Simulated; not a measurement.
# SnC (honeycomb monolayer): band gap by G0W0 on PBEsol, part 2 of 2

How far does one-shot GW move the PBEsol gap of SnC (honeycomb monolayer)?

PBEsol, then G0W0 on it, plane waves, PAW. Known limits of the many-body steps: not at the basis limit; coarse mesh for a sheet; no spin-orbit coupling.

So far. Step 2 (Bands along the symmetry lines): The gap is indirect, with the least direct gap 0.61 eV higher.

**3. The quasiparticle correction**

G0W0 replaces the xc potential by the self-energy, built once from these orbitals. Only a window of levels is corrected, while the sums run over the empty bands that the input names. This step takes PAW set soft_1 files.

This step: G0W0 on PBEsol, plane waves, PAW; PAW set soft_1.

Input file input.yaml:

```yaml
crystal:
  lattice:
    - [3.5557480248, 0.0, 0.0]
    - [-1.7778740124, 3.0793681189, 0.0]
    - [0.0, 0.0, 23.2]
  atoms:
    - { symbol: Sn, position: [0.3333333333, 0.6666666667, 0.5] }
    - { symbol: C, position: [0.6666666667, 0.3333333333, 0.5] }
  periodic: [true, true, false]
kpoints:
  mp_grid: { grid: [6, 6, 1] }
hamiltonian:
  xc: pbesol
  pseudopotentials: { kind: paw, paw: { folder: soft_1 }, xc_functional: pbe }
scf:
  occupations: { method: fixed }
  convergence: { dr2_threshold: 1.0e-10 }
gw:
  n_empty_bands: 302
  ecut_chi: 65.0
  qp_bands: [v2, c2]
  qp_kpoints: band_edges
  screening: { model: contour_deformation }
```

Launch:

```bash
> dft run input.yaml --threads 4 --pin off --max-ram 17510MiB --backend cpu --events-out ev --progress --plain --runs-dir out
```

Numbers of over 12 decimals in the logs are rounded to 6 here.

Output:

```text
[...]
Crystal: 2 atoms, lattice volume = 254.027 Å³
Basis set: ecut = 420 eV, 4907 PW (Γ)
Bands: 13, of which v1, the nominal top of the filled ones, is band 9 counted from 1 (8 counted from 0)
Symmetry: 12 space group operations
[...]
k-points: 7 of 36 (time reversal used)
[...]
SCF iter   1: F=—  HF=-6196.218540 eV  |F-HF|=—  |Δ(HF+E_count)|=         —  Δρ=4.52e-2  dr2=9.25e0  ethr=3.10e-3  ⟨swp⟩=7.6  Hψ=606  notcnv=0  defer=13
[...]
SCF iter  11: F=-6193.788802 eV  HF=-6193.788802 eV  |F-HF|=1.00e-11  |Δ(HF+E_count)|=  1.70e-10  Δρ=6.74e-8  dr2=1.80e-11  ethr=1.00e-12  ⟨swp⟩=11.6  Hψ=576  notcnv=0
SCF 1 converged in 11 iterations: F = -6193.788802 eV  dr2 = 1.80e-11
[...]
NSCF: frozen V_eff on 7 k-points
G₀W₀ screening: q 1/7
[... further progress lines ...]
SCF converged after 11 iterations
Free energy (F): -6193.788802 eV
[...]
Internal energy: -6193.788802 eV  (E = F + TS)
E sigma→0 (E₀):  -6193.788802 eV
Fermi energy:    -4.614515 eV
[...]
--- Band table (eV; the first three rows and the last of 7) ---
  k-point 0: bands = [... 5 lower, -17.0773, -7.6959, -5.2200, -5.2200, -3.4538, -0.5282 (-0.5325°), -0.5073, 0.6081]
  k-point 1: bands = [... 5 lower, -16.7157, -7.3639, -7.2828, -5.8388, -2.2310, -0.3496 (-0.3506°), -0.0229, 0.8018]
  k-point 2: bands = [... 5 lower, -15.6727, -10.2561, -6.8077, -6.1623, -1.6974, -1.2000, 0.6753, 1.6386]
  k-point 6: bands = [... 5 lower, -14.1020, -11.8353, -9.3819, -4.6145, -2.5403, 0.7163, 1.7689, 2.7284]
  ° read free of the cell's end (the report's vacuum.weakly_bound_levels)
--- G₀W₀: contour deformation, 7 samples at zero and on the imaginary axis and 3 off it, 36 q-points, 302 empty bands' worth ---
  eigenvalues of the whole cell's RPA ε∞ on this k-mesh (on a slab, of 1 + 4πα/V) = 1.1182, 3.1883, 3.1883; static W/v taken at q = 0 is 0.542227
  gw.qp_kpoints: band_edges: 6 of 7 stored k-points solved, in 1 pass; an edge of the gap read off the rows below is read off those points alone
    valence top: of the k-points left out ik 5 came nearest to being solved in a further pass, in band 9 (counted from 1, as in the quasiparticle table): it holds the edge there only if its correction is more favourable than any solved in that band by at least 0.607 eV; those differ by 0.232 eV
    conduction bottom: of the k-points left out ik 5 came nearest to being solved in a further pass, in band 10 (counted from 1, as in the quasiparticle table): it holds the edge there only if its correction is more favourable than any solved in that band by at least 1.143 eV; those differ by 0.284 eV
    ik  band        ε_KS         Σx   Σc(E_QP)       V_xc       Z   E_QP_lin       E_QP  E_QP is
     0     8     -5.2200   -18.9266     1.8369   -16.8034  0.7114    -5.5097    -5.5063  root
     0     9     -5.2200   -18.9266     1.8369   -16.8034  0.7114    -5.5097    -5.5063  root
     0    10     -3.4538    -9.8520    -3.2743   -13.8984  0.7304    -2.6516    -2.6817  root
     0    11     -0.5282    -1.8642    -1.8246    -3.8578  0.8286    -0.3584    -0.3592  root
     1     8     -7.2828   -14.5630     2.8097   -11.2431  0.6290    -7.8167    -7.7931  root
     1     9     -5.8388   -18.5714     2.0178   -16.2260  0.7055    -6.1710    -6.1665  root
     1    10     -2.2310    -8.6132    -3.3444   -12.6702  0.7234    -1.4916    -1.5183  root
     1    11     -0.3496    -3.7368    -2.8187    -6.9657  0.7360     0.0655     0.0604  root
     2     8     -6.8077   -18.1971     2.3643   -15.4577  0.6925    -7.1900    -7.1828  root
     2     9     -6.1623   -14.5300     2.1489   -11.8744  0.6712    -6.6864    -6.6689  root
     2    10     -1.6974    -8.8904    -3.8019   -13.4831  0.7230    -0.8706    -0.9066  root
     2    11     -1.2000    -7.0730    -3.6404   -11.3278  0.6972    -0.5601    -0.5856  root
     3     8     -7.2129   -18.0591     2.5138   -15.1566  0.6862    -7.6093    -7.6017  root
     3     9     -5.1872   -14.9998     1.7348   -12.8403  0.6888    -5.6207    -5.6119  root
     3    10     -2.3738    -6.8745    -3.1620   -10.5522  0.7290    -1.8452    -1.8580  root
     3    11     -1.7730    -9.3230    -3.8340   -13.9720  0.7265    -0.9203    -0.9580  root
     4     8     -7.1490   -17.8283     2.3769   -15.0561  0.6863    -7.5527    -7.5443  root
     4     9     -6.5071   -14.5148     2.3464   -11.6502  0.6591    -7.0441    -7.0252  root
     4    10     -1.0956    -7.5029    -3.6724   -11.8619  0.7139    -0.3769    -0.4091  root
     4    11     -0.7459    -6.7165    -3.7960   -11.1304  0.6845    -0.1015    -0.1280  root
     6     8     -9.3819   -17.1110     3.2799   -13.4151  0.6292    -9.8147    -9.7979  root
     6     9     -4.6145   -15.4657     1.5217   -13.6021  0.6914    -4.9614    -4.9563  root
     6    10     -2.5403    -6.9125    -3.2160   -10.6356  0.7306    -2.0210    -2.0333  root
     6    11      0.7163    -8.6829    -4.9480   -14.4767  0.6522     1.6231     1.5621  root
```

Run time: 82 s. Hardware: 4 threads of Arm Neoverse V1, shared host; peak memory 2.1 GiB; 5.3 min of CPU time.

This step gave:

| Property | Result |
| --- | --- |
| bands summed | 311 |
| plane waves in the screening matrix | 313 |
| q-points in the mesh | 36 |
| G0W0 gap on the mesh | 2.275 eV |
| k of the valence top | 0.3333, 0.3333, 0 |
| k of the conduction bottom | 0, 0, 0 |
| starting gap on the mesh | 1.161 eV |
| Z at the valence top | 0.6914 |
| Z at the conduction bottom | 0.7304 |
| least direct G0W0 gap on the computed points | 2.825 eV |

The gap on the mesh goes from 1.16 eV to 2.27 eV, a correction of +1.11 eV. Between the two edge states, bare exchange in place of the xc potential would open the gap by 5.91 eV, and correlation takes back 4.80 eV.

Limits: finite bands, cutoff and mesh; coarse mesh for a sheet; no spin-orbit coupling. v1 is the top filled band, c1 the lowest empty one. The levels before and after the correction (eV, zero at the valence-band top of each column):

|  | conduction bottom | valence top |
| --- | --- | --- |
| Kohn-Sham | 1.16 | 0.00 |
| G0W0 | 2.27 | 0.00 |

|  | level | occupation | energy (eV) |
| --- | --- | --- | --- |
| Kohn-Sham | Γ v2-v1 | 2 | -0.605 |
| Kohn-Sham | Γ c1 | 0 | 1.161 |
| Kohn-Sham | Γ c2 | 0 | 4.086 |
| Kohn-Sham | (0.333 0.333 0) v2 | 2 | -4.767 |
| Kohn-Sham | (0.333 0.333 0) v1 | 2 | 0.000 |
| Kohn-Sham | (0.333 0.333 0) c1 | 0 | 2.074 |
| Kohn-Sham | (0.333 0.333 0) c2 | 0 | 5.331 |
| G0W0 | Γ v2-v1 | 2 | -0.550 |
| G0W0 | Γ c1 | 0 | 2.275 |
| G0W0 | Γ c2 | 0 | 4.597 |
| G0W0 | (0.333 0.333 0) v2 | 2 | -4.842 |
| G0W0 | (0.333 0.333 0) v1 | 2 | 0.000 |
| G0W0 | (0.333 0.333 0) c1 | 0 | 2.923 |
| G0W0 | (0.333 0.333 0) c2 | 0 | 6.518 |

The parts of the quasiparticle energy at the two band edges (eV; QP = start + Σx + Σc − Vxc):

| run | edge | start | Σx | Σc | Vxc | Z | QP |
| --- | --- | --- | --- | --- | --- | --- | --- |
| G0W0 | valence top | -4.61 | -15.47 | 1.52 | -13.60 | 0.69 | -4.96 |
| G0W0 | conduction bottom | -3.45 | -9.85 | -3.27 | -13.90 | 0.73 | -2.68 |

**4. What spin-orbit coupling does to the gap**

Spin-orbit coupling can split or shift the edges; a non-collinear run measures by how much.

This step: DFT, PBEsol with spin-orbit coupling, plane waves, PAW; PAW set soft_1.

Input file input.yaml:

```yaml
crystal:
  lattice:
    - [3.5557480248, 0.0, 0.0]
    - [-1.7778740124, 3.0793681189, 0.0]
    - [0.0, 0.0, 23.2]
  atoms:
    - { symbol: Sn, position: [0.3333333333, 0.6666666667, 0.5] }
    - { symbol: C, position: [0.6666666667, 0.3333333333, 0.5] }
  periodic: [true, true, false]
kpoints:
  mp_grid: { grid: [6, 6, 1] }
  band_path:
    path: [[0.0, 0.0, 0.0], [0.5, 0.0, 0.0], [0.3333333333, 0.3333333333, 0.0]]
    npoints: 1
hamiltonian:
  xc: pbesol
  pseudopotentials: { kind: paw_fr, paw: { folder: soft_1 }, xc_functional: pbe }
scf:
  occupations: { method: fermi_dirac, width: 0.02 }
  n_extra_bands: 8
magnetization:
  noncollinear: true
  spin_orbit: true
output:
  eigenvalues: true
  write_density: true
  write_potential: true
  elf: true
  volumetric_format: npy
```

Output:

```text
[...]
non-collinear run that drives no moment, with spin-orbit: no starting moment large enough to seed its density (crystal.atoms[].spin), no starting occupations that ask for one, no magnetisation constraint and no magnetic field, so the semilocal B_xc is pinned to zero
Crystal: 2 atoms, lattice volume = 254.027 Å³
Basis set: ecut = 420 eV, 4907 PW (Γ)
Bands: 26, of which v1, the nominal top of the filled ones, is band 18 counted from 1 (17 counted from 0)
Symmetry: 12 space group operations + 12 with time reversal
[...]
k-points: 7 of 36 (time reversal used)
Projection manifold: j_resolved (fully-relativistic pseudo-atomic orbitals)
[...]
SCF iter   1: F=—  HF=-6198.299078 eV  |F-HF|=—  |Δ(HF+E_count)|=         —  Δρ=4.51e-2  dr2=9.19e0  dr2_m=0.00e0 (ungated)  ethr=3.10e-3  |M|=0.00e0 ∫|m|=0.00e0 μB  |m|>n=0.0e0 m-floor=0.0e0 τ_xc=0.0e0  β_m=0.30  ⟨swp⟩=17.4  Hψ=1896  notcnv=0
[...]
SCF iter   8: F=-6195.884234 eV  HF=-6195.884234 eV  |F-HF|=5.33e-9  |Δ(HF+E_count)|=   3.12e-9  Δρ=2.03e-6  dr2=8.51e-9  dr2_m=0.00e0 (ungated)  ethr=5.56e-10  |M|=0.00e0 ∫|m|=0.00e0 μB  |m|>n=0.0e0 m-floor=0.0e0 τ_xc=0.0e0  ⟨swp⟩=3.3  Hψ=403  notcnv=0
SCF 1 converged in 8 iterations: F = -6195.884234 eV  dr2 = 8.51e-9
[...]
SCF converged after 8 iterations
Magnetization: |M| = 0.0000 μB,  M = (+0.0000, +0.0000, +0.0000) μB
Absolute magnetization: 0.0000 μB (∫|m|)
  site 0: m = (+0.0000, +0.0000, +0.0000) μB, |m| = 0.0000 μB  (R = 0.85 Å)
  site 1: m = (+0.0000, +0.0000, +0.0000) μB, |m| = 0.0000 μB  (R = 0.85 Å)
Free energy (F): -6195.884234 eV
[...]
Internal energy: -6195.884234 eV  (E = F + TS)
E sigma→0 (E₀):  -6195.884234 eV
Fermi energy:    -4.025954 eV
[...]
--- Band table (eV; the first three rows and the last of 7) ---
  k-point 0: bands = [... 14 lower, -5.2874, -5.2874, -5.1659, -5.1659, -3.4507, -3.4507, -0.5262 (-0.5306°), -0.5262 (-0.5306°), ... 4 higher]
  k-point 1: bands = [... 14 lower, -7.2512, -7.2512, -5.8409, -5.8409, -2.2309, -2.2309, -0.3520 (-0.3530°), -0.3520 (-0.3530°), ... 4 higher]
  k-point 2: bands = [... 14 lower, -6.8279, -6.8279, -6.1558, -6.1558, -1.7024, -1.7024, -1.1985, -1.1985, ... 4 higher]
  k-point 6: bands = [... 14 lower, -9.5110, -9.2717, -4.6229, -4.6095, -2.5574, -2.5456, 0.7161, 0.7200, ... 4 higher]
  ° read free of the cell's end (the report's vacuum.weakly_bound_levels)
```

Wall time 6.8 s (4 threads); peak memory 0.85 GiB; 25 s of CPU time.

Numbers from this step:

- gap: 1.159 eV
- valence top at: K
- conduction bottom at: Γ
- least direct gap: 1.715 eV
- cell height: 23.2 Å
- thickness between outer atoms: 0 Å
- ionisation potential (top face): 4.609 eV
- electron affinity (top face): 3.451 eV

The gap is that of PBEsol.

With spin-orbit coupling the PBEsol gap goes from 1.161 eV to 1.159 eV, a change of −0.002 eV, read at the same corners and edge points and on the mesh. Added to the G0W0 gap, 2.275 eV, it gives 2.273 eV.

**5. Results**

| Quantity | Value |
| --- | --- |
| PBEsol gap | 1.16 eV, indirect |
| G0W0 gap on the mesh | 2.27 eV, from k = (0.333, 0.333, 0.000) to k = Γ |
| with the spin-orbit change | 2.27 eV |
| GW settings | 6×6×1 mesh, 302 empty bands, screening to 65 eV, PAW set soft_1 files |
| known limits | not at the basis limit; coarse mesh for a sheet |

In words: The correction moves the gap on the mesh from 1.16 eV to 2.27 eV (+1.11 eV): the valence edge shifts by −0.34 eV and the conduction edge by +0.77 eV on the run's own scale; in a sheet such absolute shifts are far from their band limit. Z is 0.69 and 0.73 at the edges. The GW step took 82 s, about 36 times the 2.3 s of the PBEsol step. The run is at finite bands, cutoff and mesh; with a second rung (133 bands and 36 eV gave 2.14 eV, 311 bands and 65 eV 2.27 eV), a line in one over the bands estimates the limit at 2.38 eV on this mesh. The mesh in the plane is coarse for a sheet; gap and any exciton binding can still move on denser ones.

[Paths, hosts, dates, memory and timing lines, banners, echoed tables and standing remarks are left out of the program output.]

[Logs are printed without paths, hosts, clocks, repeated set-up lines and the standing remarks that a program may print on its own settings, such as how far it seeks lower states.]

[Runs of the session that timed out or met a known fault of the program may be left out.]

[Cells called generated may have been cut or substituted from an entry of the Crystallography Open Database or the Materials Project.]

[Hosts, paths, dates, database ids (printed as entryN), source tags and the programs' standing remarks are cut or masked in the printed files.]
